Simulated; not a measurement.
# Phonon-limited resistivity of Er (P6_3/mmc), part 2 of 3

Wanted: the electron–phonon coupling λ, α²F(ω) and the phonon-limited resistivity of Er (P6_3/mmc), on meshes from cheap to dear.

DFT PBE, scalar-relativistic, plane waves, norm-conserving pseudopotentials, 4f of the trivalent lanthanide in the core.

So far. Step 2 (Relaxing cell and atoms): The largest force is now zero by symmetry and the largest stress component 0.029 GPa. Step 3 (Tight relaxation): The largest force is now zero by symmetry and the largest stress component 0.0016 GPa, small enough for phonons. The relaxed cell has a = 3.570, c = 5.529 Å (conventional setting).

### 4. Resistivity: q 3×3×3, k 12×12×6, scattering 18×18×12

Phonons, couplings and the Boltzmann equation in one run.

The input, input.yaml:

```yaml
crystal:
  lattice:
    - [3.570265242, 0.0, 0.0]
    - [-1.785132621, 3.0919403978, 0.0]
    - [0.0, 0.0, 5.5290648652]
  atoms:
    - { symbol: Er, position: [0.3333333333, 0.6666666667, 0.25] }
    - { symbol: Er, position: [0.6666666667, 0.3333333333, 0.75] }
kpoints:
  mp_grid: { grid: [12, 12, 6] }
hamiltonian:
  xc: pbe
  pseudopotentials:
    kind: nc
    paw: { Er: "pseudopotentials/pbe/nc/lanthanide_3plus/Er.nc.paw" }
scf:
  occupations: { method: methfessel_paxton, width: 0.2 }
output:
  eigenvalues: true
phonons:
  method: dfpt
  qmesh: [3, 3, 3]
  temperatures: { t_max: 1000, t_step: 50 }
  qpath:
    path:
      - [[0.0, 0.0, 0.0], [0.5, 0.0, 0.0], [0.33333333, 0.33333333, 0.0], [0.0, 0.0, 0.0], [0.0, 0.0, 0.5], [0.5, 0.0, 0.5], [0.33333333, 0.33333333, 0.5], [0.0, 0.0, 0.5]]
      - [[0.5, 0.0, 0.5], [0.5, 0.0, 0.0]]
    npoints: 6
  electrical_resistivity:
    mesh: [18, 18, 12]
    temperatures: [20.0, 50.0, 80.0, 100.0, 150.0, 200.0, 273.0, 300.0, 400.0, 500.0, 600.0, 800.0]
  superconductivity: { mesh: [18, 18, 12] }
```

On the command line:

```console
$ dft run input.yaml --threads 16 --pin off --max-ram 92160MiB --backend cuda --events-out ev --progress --plain --runs-dir out --max-vram 78GiB
```

Numbers of over 12 decimals in the logs are rounded to 6 here.

The log of the run:

```text
[...]
Crystal: 2 atoms, lattice volume = 61.036 Å³
Basis set: ecut = 761.918815 eV, 2917 PW (Γ), exchange–correlation on 72×72×100 points (8 copies of the dense FFT grid, shifted against one another)
Bands: 15, of which v1, the nominal top of the filled ones, is band 11 counted from 1 (10 counted from 0)
Symmetry: 24 space group operations
k-points: 76 of 864
[...]
SCF iter   1: F=—  HF=-2456.833707 eV  |F-HF|=—  |Δ(HF+E_count)|=         —  Δρ=1.35e-2  dr2=1.60e-1  ethr=3.10e-3  ⟨swp⟩=5.0  Hψ=5122  notcnv=0
[...]
SCF iter   2: F=—  HF=-2456.814586 eV  |F-HF|=—  |Δ(HF+E_count)|=   1.91e-2  S|Δr|=    0.00e0  Δρ=9.06e-3  dr2=7.20e-2  ethr=7.28e-4  ⟨swp⟩=1.0  Hψ=1748  notcnv=0
[...]
SCF iter   9: F=-2456.801676 eV  HF=-2456.801676 eV  |F-HF|=0.00e0  |Δ(HF+E_count)|=  5.46e-12  S|Δr|=    0.00e0  Δρ=3.37e-8  dr2=5.84e-13  ethr=1.00e-12  ⟨swp⟩=8.1  Hψ=8694  notcnv=0
SCF 1 converged in 9 iterations: F = -2456.801676 eV  dr2 = 5.84e-13
[...]
NSCF: frozen V_eff on 76 k-points, pencils in batches of 32, up to order 60
[...]
NSCF: frozen V_eff on 76 k-points
[...]
DFPT response loops at q = (0, 0, 0) (fractional): preconditioner auto → Kerker (q_TF=auto, 2.302 Å⁻¹) (partly filled bands, converged f_vac=0.000); β = 1.00, the filter's whole step (`scf.mixing.beta` (0.50) is not read by the response loops under this deck's `scf.mixing.preconditioner`; to damp them name `kerker` or `kerker_dos`, under which they read `scf.mixing.beta`, and type it under 1.00, their step now; both keys bind the ground state too); Anderson in place of MSR1; while a model of the screening serves, it and β = 1 on shorter waves in the place of filter and β
[...]
SCF iter   1: F=—  HF=-2456.833707 eV  |F-HF|=—  |Δ(HF+E_count)|=         —  Δρ=1.35e-2  dr2=1.60e-1  ethr=3.10e-3  ⟨swp⟩=5.0  Hψ=5122  notcnv=0
[...]
SCF iter   5: F=—  HF=-2456.801620 eV  |F-HF|=—  |Δ(HF+E_count)|=   1.06e-5  S|Δr|=    0.00e0  Δρ=5.07e-5  dr2=1.21e-6  ethr=3.84e-8  ⟨swp⟩=2.2  Hψ=1879  notcnv=0
[...]
SCF iter   7: F=—  HF=-2456.801676 eV  |F-HF|=—  |Δ(HF+E_count)|=   1.80e-9  S|Δr|=    0.00e0  Δρ=1.73e-6  dr2=1.54e-9  ethr=1.01e-10  ⟨swp⟩=2.1  Hψ=2002  notcnv=0
[...]
SCF 2 converged in 9 iterations: F = -2456.801676 eV  dr2 = 5.63e-13
[...]
SCF converged after 9 iterations
[...]
Hall coefficient in a weak field at 50 K (a third of the trace): -9.597e-11 m³/C (as a tensor it moves by 36.5 % between the two finest meshes); by each state's relaxation time: -8.857e-11 m³/C; by a constant relaxation time: -6.492e-11 m³/C
  mean free path at 80 K (of a tensor a third of its trace): 11.0 nm by what each carries, 9.84 by the Fermi surface alone
[...]
the resistivity times a path that all electrons share, by the Fermi surface of the deck's mesh alone (a third of the trace): 1.158e-15 Ω·m²
  not converged in the mesh (λ; λ_tr; the resistivity at 20 K by 15.65 %; the resistivity at 50 K by 11.64 %; the resistivity at 80 K by 11.13 %; the resistivity at 100 K by 10.88 %; the resistivity at 150 K by 10.14 %; the resistivity at 200 K by 9.27 %; the resistivity at 273 K by 9.34 %; the resistivity at 300 K by 9.61 %; the resistivity at 400 K by 10.64 %; the resistivity at 500 K by 11.52 %; the resistivity at [...]
  vibrations of 27 cells: unjudged by the run; compare a larger repeat
  the changes of the potential over all sites missed a rigid shift's by 0.00 % (the site terms' by 0.00 %)
  at the force constants' own smearing the fine mesh and the k-points of their solves give squared frequencies that differ by 4.4 % of the larger at the most, at (0, 0, 0)
--- Superconductivity: potentials and phonons of a 3×3×3 supercell ---
           mesh         λ    ħω_log (meV)  μ* declared at (meV)
       18×18×12    0.6199           8.612                9.287
          9×9×6    0.5950           8.600                9.268
  λ by the species' shares of the modes' patterns: Er 0.6199
  with the Fermi level up to 14.7 meV (the hardest mode) off, states and modes as they are: density of states 1.6530 to 1.6790 /eV of one spin and cell, λ 0.6119 to 0.6272
  transition temperature on the deck's mesh (K), isotropic and anisotropic, restricted to the Fermi surface (FSR) and over the full bandwidth (FBW), and the last with the density of states resolved in a narrower window:
        μ*   McMillan   Allen–Dynes      iso. FSR      iso. FBW    aniso. FSR    aniso. FBW  narrow window
      0.08      3.045         3.139         3.011         3.011         3.158         3.158          3.158
      0.10      2.517         2.588         2.432         2.432         2.576         2.576          2.576
      0.12      2.033         2.086         1.918         1.918         2.057         2.057          2.057
      0.13      1.809         1.854         1.686         1.686         1.821         1.821          1.821
      0.14      1.597         1.636         1.470         1.470         1.602         1.602          1.602
      0.16      1.214         1.241         1.090         1.090         1.213         1.213          1.213
      0.20      0.613         0.625         0.527         0.527         0.625         0.625          0.625
  isotope coefficients −∂ln Tc/∂ln M under μ* = 0.13, the force constants as they are, of the isotropic transitions restricted to the Fermi surface and over the full bandwidth: Er 0.388 and 0.388
  gaps at the Fermi level over the full bandwidth under μ* = 0.1, 0.644 K: 0.268 to 0.509 meV
[...]
not converged in the mesh (λ, the transition temperature): between neighbouring meshes, the two finest first, λ moves by 4.02 % and the anisotropic transition temperature over the full bandwidth at μ* = 0.13 by 12.87 %; converged means that the two finest part by at most 2.00 % and 5.00 %
  vibrations of 27 cells: unjudged by the run; compare a larger repeat
[...]
```

Wall time 43 s (1 × NVIDIA GB200 with 16 threads of Arm Neoverse V2, shared host); peak memory 3.1 GiB; 7.2 min of CPU time.

This step gave:

```yaml
zero_point_energy: 0.02913 eV/cell
share_of_imaginary_modes_in_the_plain_interpolation_between_solved_wavevectors: 0
highest_frequency_solved_or_plainly_interpolated: 117.9 cm⁻¹
debye_temperature_second_moment: 150 K
resistivity_at_300_k: 51.36 μΩ cm, mean of the axes
coupling_constant_lambda: 0.6199
density_of_states_at_the_fermi_level: 1.667 states/eV a spin and cell
log_mean_phonon_energy_omega_log: 8.612 meV
transport_coupling_constant_lambda_tr: 0.6937, 0.6937, 0.6793 (xx, yy, zz)
drude_plasma_energy: 3.564, 3.564, 5.346 eV (xx, yy, zz)
resistivity_times_mean_free_path: 14.29, 14.29, 6.164 × 10⁻¹⁶ Ω m² (xx, yy, zz)
second_moment_phonon_energy_omega: 9.287 meV
coupling_lambda_by_branch: 0.155, 0.129, 0.104, 0.0911, 0.0821, 0.0586 (branches by rank of frequency)
```

The Eliashberg function α²F by phonon energy; read off at these points:

```
phonon energy (meV)      α²F   α²F tr
               0.50        0        0
               1.00   1.0e-4        0
               1.50   8.2e-4   1.6e-4
               2.00  0.00198   4.9e-4
               2.50  0.00342  0.00116
               3.00  0.00563  0.00257
               3.50  0.00893  0.00483
               4.00   0.0143  0.00911
               4.50   0.0224   0.0158
               5.00   0.0341   0.0255
               5.50   0.0514   0.0408
               6.00   0.0825   0.0708
               6.50    0.487    0.595
               7.00    0.442    0.541
               7.50    0.371    0.443
               8.00    0.307    0.371
               8.50    0.291    0.292
               9.00    0.322    0.323
               9.50    0.359    0.386
              10.00    0.395    0.444
              10.14    0.427    0.472
              10.50    0.324    0.351
              11.00    0.324    0.353
              11.50    0.333    0.379
              12.00    0.382    0.443
              12.21    0.620    0.754
              12.50    0.477    0.558
              13.00    0.265    0.309
              13.50    0.113    0.121
              14.00   0.0524   0.0550
              14.50   0.0261   0.0205
```

By its own test the run is not converged in the mesh. λ = 0.620 and 51.4 μΩ cm at 300 K. The run's own test puts 10 % between its two finest meshes on the component of the resistivity at 300 K that moves most, so it is not converged.

### 5. Coupling and resistivity: q 3×3×3, k 18×18×9, scattering 24×24×16

The next rung changes the k mesh of the density and its response; the scattering mesh, which samples the Fermi surface.

Edit input.yaml of step 4 so:

```diff
@@ -9,3 +9,3 @@
 kpoints:
-  mp_grid: { grid: [12, 12, 6] }
+  mp_grid: { grid: [18, 18, 9] }
 hamiltonian:
@@ -29,4 +29,4 @@
   electrical_resistivity:
-    mesh: [18, 18, 12]
+    mesh: [24, 24, 16]
     temperatures: [20.0, 50.0, 80.0, 100.0, 150.0, 200.0, 273.0, 300.0, 400.0, 500.0, 600.0, 800.0]
-  superconductivity: { mesh: [18, 18, 12] }
+  superconductivity: { mesh: [24, 24, 16] }
```

The log of the run:

```text
[...]
Crystal: 2 atoms, lattice volume = 61.036 Å³
Basis set: ecut = 761.918815 eV, 2917 PW (Γ), exchange–correlation on 72×72×100 points (8 copies of the dense FFT grid, shifted against one another)
Bands: 15, of which v1, the nominal top of the filled ones, is band 11 counted from 1 (10 counted from 0)
Symmetry: 24 space group operations
k-points: 185 of 2916
[...]
SCF iter   1: F=—  HF=-2456.832689 eV  |F-HF|=—  |Δ(HF+E_count)|=         —  Δρ=1.34e-2  dr2=1.60e-1  ethr=3.10e-3  ⟨swp⟩=5.0  Hψ=12324  notcnv=0
[...]
SCF iter   2: F=—  HF=-2456.813594 eV  |F-HF|=—  |Δ(HF+E_count)|=   1.91e-2  S|Δr|=    0.00e0  Δρ=9.05e-3  dr2=7.21e-2  ethr=7.28e-4  ⟨swp⟩=1.0  Hψ=4255  notcnv=0
[...]
SCF iter   9: F=-2456.800601 eV  HF=-2456.800601 eV  |F-HF|=4.55e-13  |Δ(HF+E_count)|=  1.41e-11  S|Δr|=    0.00e0  Δρ=4.15e-8  dr2=7.39e-13  ethr=1.00e-12  ⟨swp⟩=8.4  Hψ=18595  notcnv=0
SCF 1 converged in 9 iterations: F = -2456.800601 eV  dr2 = 7.39e-13
[...]
SCF iter   1: F=—  HF=-2456.832689 eV  |F-HF|=—  |Δ(HF+E_count)|=         —  Δρ=1.34e-2  dr2=1.60e-1  ethr=3.10e-3  ⟨swp⟩=5.0  Hψ=12324  notcnv=0
[...]
SCF iter   5: F=—  HF=-2456.800548 eV  |F-HF|=—  |Δ(HF+E_count)|=   5.65e-6  S|Δr|=    0.00e0  Δρ=5.25e-5  dr2=1.28e-6  ethr=4.00e-8  ⟨swp⟩=2.2  Hψ=4696  notcnv=0
[...]
SCF iter   7: F=—  HF=-2456.800601 eV  |F-HF|=—  |Δ(HF+E_count)|=  5.33e-10  S|Δr|=    0.00e0  Δρ=1.92e-6  dr2=1.94e-9  ethr=1.24e-10  ⟨swp⟩=2.2  Hψ=4924  notcnv=0
[...]
SCF 2 converged in 9 iterations: F = -2456.800601 eV  dr2 = 7.25e-13
[...]
SCF converged after 9 iterations
[...]
vibrations of 27 cells: unjudged by the run; compare a larger repeat
[...]
--- Superconductivity: potentials and phonons of a 3×3×3 supercell ---
           mesh         λ    ħω_log (meV)  μ* declared at (meV)
       24×24×16    0.6170           8.602                9.283
        12×12×8    0.6011           8.577                9.246
          6×6×4    0.6082           8.697                9.348
  λ by the species' shares of the modes' patterns: Er 0.6170
[...]
0.08      3.005         3.098         2.971         2.972         3.112         3.110          3.110
      0.10      2.481         2.551         2.396         2.397         2.534         2.532          2.533
      0.12      2.000         2.052         1.885         1.886         2.019         2.018          2.018
      0.13      1.778         1.822         1.655         1.656         1.786         1.785          1.785
      0.14      1.568         1.605         1.442         1.443         1.569         1.568          1.568
      0.16      1.188         1.214         1.066         1.067         1.184         1.184          1.184
      0.20      0.596         0.607         0.512         0.513         0.605         0.606          0.605
[...]
vibrations of 27 cells: unjudged by the run; compare a larger repeat
[...]
```

It took 86 s on 1 × NVIDIA GB200 with 16 threads; peak memory 5.6 GiB; 15 min of CPU time.

Numbers from this step:

```yaml
zero_point_energy: 0.02900 eV/cell
highest_frequency_solved_or_plainly_interpolated: 118.3 cm⁻¹
resistivity_at_300_k: 50.17 μΩ cm, mean of the axes
coupling_constant_lambda: 0.617
density_of_states_at_the_fermi_level: 1.657 states/eV a spin and cell
log_mean_phonon_energy_omega_log: 8.602 meV
transport_coupling_constant_lambda_tr: 0.6868, 0.6868, 0.6787 (xx, yy, zz)
drude_plasma_energy: 3.613, 3.613, 5.301 eV (xx, yy, zz)
resistivity_times_mean_free_path: 14.05, 14.05, 6.267 × 10⁻¹⁶ Ω m² (xx, yy, zz)
second_moment_phonon_energy_omega: 9.283 meV
coupling_lambda_by_branch: 0.155, 0.129, 0.103, 0.0898, 0.0822, 0.0584 (branches by rank of frequency)
```

Solved on the 3×3×3 mesh alone; all other wavevectors are interpolated. Phonon branches along the path, in cm⁻¹:

```
    point  branch 1  branch 2  branch 3  branch 4  branch 5  branch 6
        Γ         0         0         0        68        68       118
  halfway        45        45        69        84        87       117
        M        59        66        96        97        99       108
  halfway        69        71        88        98       102       102
        K        81        81        86        86        95       104
  halfway        50        58        68        90        90       115
        Γ         0         0         0        68        68       118
  halfway        25        25        46        63        63       108
        A        48        48        48        48        83        83
  halfway        62        62        64        64        91        91
        L        60        60        74        74       106       106
  halfway        52        52        84        84       103       103
        H        47        47        94        94        98        98
  halfway        57        57        72        72        94        94
        A        48        48        48        48        83        83
jump to L        60        60        74        74       106       106
  halfway        60        63        83        89       103       107
        M        59        66        96        97        99       108
```

The phonon branches as a text plot (rows in cm⁻¹):

```
    116 |******            *******
    111 |      **                 *
    106 |        ******  **                *****             ****
    101 |        ***   ****        *      *     ** ****       ***
     96 |     *************                       *             *
     91 |     *    * *     *        *    *       * **  *       *
     86 |    **     * *                **       *       **    *
     81 |            ****   **       **        *     **   *****
     76 |  **       ** ****                   *              *
     71 | *  *           **   *     *     ****         *
     67 |*       ***       *   ***                           *  *
     62 |      ** **     **       *      *****          **    ***
     57 |     ****         *       *   **     **       ***   *
     52 |  ** *            ***      * *              **   *
     47 |    *                    *  *          *****      **
     42 |                   **      *
     37 |                   **
     32 |  **                    * *
     27 | *                   *   *
     22 |                     *
     17 | *                   *  *
     12 |
      7 |
      2 |*                     **
         Γ       M    K         Γ    A       L    H        A|L  M
```

Table of Eliashberg function α²F by phonon energy; read off at these points:

```
phonon energy (meV)      α²F   α²F tr
               0.50        0        0
               1.00   2.5e-4        0
               1.50  0.00108   1.6e-4
               2.00  0.00199   5.0e-4
               2.50  0.00333  0.00127
               3.00  0.00545  0.00265
               3.50  0.00896  0.00515
               4.00   0.0143  0.00941
               4.50   0.0224   0.0157
               5.00   0.0334   0.0252
               5.50   0.0500   0.0399
               6.00   0.0822   0.0706
               6.50    0.477    0.585
               7.00    0.431    0.525
               7.50    0.365    0.434
               8.00    0.300    0.363
               8.50    0.295    0.296
               9.00    0.326    0.333
               9.50    0.365    0.395
              10.00    0.379    0.426
              10.14    0.399    0.436
              10.50    0.323    0.353
              11.00    0.311    0.334
              11.50    0.321    0.358
              12.00    0.379    0.440
              12.20    0.628    0.759
              12.50    0.474    0.545
              13.00    0.270    0.312
              13.50    0.104    0.108
              14.00   0.0567   0.0605
              14.50   0.0245   0.0208
```

Resistivity, by row:

```
T (K)  ρ_xx (μΩ cm)    ρ_yy   ρ_zz  ρ by Ziman's lowest order, mean  ρ by relaxation times, mean  within 2 % of the coarser mesh
   20        0.4979  0.4979  0.225                            0.654                        0.426                              no
   50         6.728   6.728  3.098                            6.072                        5.236                              no
   80         13.99   13.99  6.394                               12                        10.78                              no
  100         18.56   18.56  8.473                             15.8                        14.28                              no
  150         29.49   29.49  13.47                            25.01                        22.68                              no
  200         40.12   40.12  18.35                            34.03                        30.86                              no
  273          55.5    55.5  25.48                            47.15                        42.73                              no
  300         61.18   61.18  28.14                            52.03                        47.13                              no
  400         82.33   82.33  38.16                             70.3                        63.55                              no
  500         103.7   103.7  48.51                            88.96                        80.23                              no
  600         125.2   125.2  59.22                              108                        97.13                              no
  800         168.2   168.2  81.68                              147                        131.3                              no
```

Some points of the scattering mesh along the symmetry lines, up to three branches each (those of largest λ), at most 39 rows; the frequencies are those of the scattering step, which can differ from the solved and plainly interpolated ones; single rows converge slowly. Mode couplings:

```
    q1      q2      q3  branch  ħω (meV)     λ_q  half width (meV)
0.2917       0       0       1      6.15   0.116            0.0228
0.2917       0       0       3      9.54   0.125            0.0594
0.2917       0       0       5     11.42   0.134            0.0912
0.4167  0.1667       0       1       8.4  0.0803            0.0295
0.4167  0.1667       0       3     10.71   0.203             0.121
0.4167  0.1667       0       5     12.57   0.112            0.0921
0.0833  0.0833       0       1      3.33   0.102           0.00587
0.0833  0.0833       0       4      9.01   0.258             0.109
0.0833  0.0833       0       5      9.58   0.162            0.0772
     0       0  0.3125       1       3.9  0.0854           0.00675
     0       0  0.3125       2       3.9  0.0854           0.00675
     0       0  0.3125       3      6.92   0.132            0.0328
0.1667       0     0.5       1      7.09  0.0566            0.0148
0.1667       0     0.5       3      7.26   0.106             0.029
0.1667       0     0.5       4      7.26   0.106             0.029
0.4583       0     0.5       1      8.12   0.174            0.0599
0.4583       0     0.5       2      8.12   0.174            0.0599
0.4583       0     0.5       3      9.35  0.0916            0.0417
0.2083  0.2083     0.5       1      6.75   0.207             0.049
0.2083  0.2083     0.5       2      6.75   0.207             0.049
0.2083  0.2083     0.5       3     10.09  0.0788            0.0418
   0.5       0  0.4375       1      7.86   0.185            0.0597
   0.5       0  0.4375       2      8.56   0.149            0.0567
   0.5       0  0.4375       5     12.12   0.111            0.0852
   0.5       0       0       3     11.24   0.202             0.133
   0.5       0       0       4     12.71  0.0711            0.0597
   0.5       0       0       5     12.81   0.063            0.0538
```

(Part 2 of 3 ends here.)

[Logs are printed without paths, hosts, clocks, repeated set-up lines and the standing remarks that a program may print on its own settings, such as how far it seeks lower states.]

[Hosts, paths, dates, database ids (printed as entryN), source tags and the programs' standing remarks are cut or masked in the printed files.]
